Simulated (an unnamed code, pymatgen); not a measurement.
# From a powder pattern to the unit cell

Radiation: neutrons of λ = 1.594 Å. One phase. Its formula is Cs3Tl.

Calculated pattern (pymatgen): kinematic powder neutron diffraction, constant wavelength, bound coherent scattering lengths of natural elements, Lorentz factor 1/(sin² θ cos θ), nuclear scattering alone, isotropic B of 0.33 Å² (Tl) and 0.41 Å² (Cs). Listed are lines of intensity 0.1 or more between 10° and 50°.

2θ in degrees (relative intensity): 10.831 (7.0), 16.748 (1.7), 18.816 (2.9), 21.760 (23), 25.292 (100), 25.635 (23), 27.901 (2.2), 28.919 (0.5), 31.712 (7.5), 31.991 (2.0), 32.894 (0.6), 33.869 (19), 35.405 (4.1), 38.164 (28), 39.024 (0.5), 39.787 (1.6), 40.472 (0.3), 41.942 (2.0), 42.162 (0.8), 44.358 (4.8), 44.986 (34), 46.340 (28), 46.543 (38), 47.933 (2.3), 48.582 (4.2), 49.168 (3.3)

**Task.** Index the lines, give the cell and say what the absences tell of the space group.

A cell with hexagonal axes accounts for every line: 1/d² = 4(h² + hk + k²)/(3a²) + l²/c². Least squares over the listed lines gives 4/(3a²) = 0.014022 and 1/c² = 0.019369 Å⁻².

| 2θ (°) | 1/d² obs | hkl | 1/d² calc |
| --- | --- | --- | --- |
| 10.831 | 0.01402 | 100 | 0.01402 |
| 16.748 | 0.03339 | 101 | 0.03339 |
| 18.816 | 0.04207 | 110 | 0.04206 |
| 21.760 | 0.05609 | 200 | 0.05609 |
| 25.292 | 0.07545 | 201 | 0.07546 |
| 25.635 | 0.07748 | 002 | 0.07748 |
| 27.901 | 0.09150 | 102 | 0.09150 |
| 28.919 | 0.09815 | 210 | 0.09815 |
| 31.712 | 0.11752 | 211 | 0.11752 |
| 31.991 | 0.11954 | 112 | 0.11954 |
| 32.894 | 0.12620 | 300 | 0.12619 |
| 33.869 | 0.13357 | 202 | 0.13356 |
| 35.405 | 0.14556 | 301 | 0.14556 |
| 38.164 | 0.16826 | 220 | 0.16826 |

(The table shows the first 14 lines; the rest index alike.) Cell: a = 9.7515 Å, c = 7.1852 Å; volume 591.7 Å³.

In the true structure no condition holds for general hkl: the lattice is primitive. Further conditions: hhl: l=2n (conditions on zones mark glide planes, those on rows screw axes). Absences alone leave P31c, P-31c, P6_3mc, P-62c and P6_3/mmc; intensities must choose among them.

In the model, 2 formula units of Cs3Tl fill the cell, 74.0 Å³ a site, density 3.38 g/cm³.

The structure behind the pattern is Cs3Tl in P6_3/mmc (no. 194):

```
site  atom       x       y    z
  2d    Tl     2/3     1/3  1/4
  6h    Cs  0.3634  0.1817  3/4
```

A made-up structure: cell and coordinates come from a PBE relaxation of a made-up starting structure.

Run times and hardware (Cs3Tl), all on 4 threads of Arm Neoverse V1, shared host:

| program | run | level | atoms | k-mesh | cutoff | wall time |
| --- | --- | --- | --- | --- | --- | --- |
| pymatgen | neutron powder pattern | – | – | – | – | 1.5 s |
| unnamed code | cell relaxation | PBE | 8 | 3×3×4 | 420 eV | 55 s |

[Logs are printed without paths, hosts, clocks, repeated set-up lines and the standing remarks that a program may print on its own settings, such as how far it seeks lower states.]

[A formula made up here can match a known compound.]
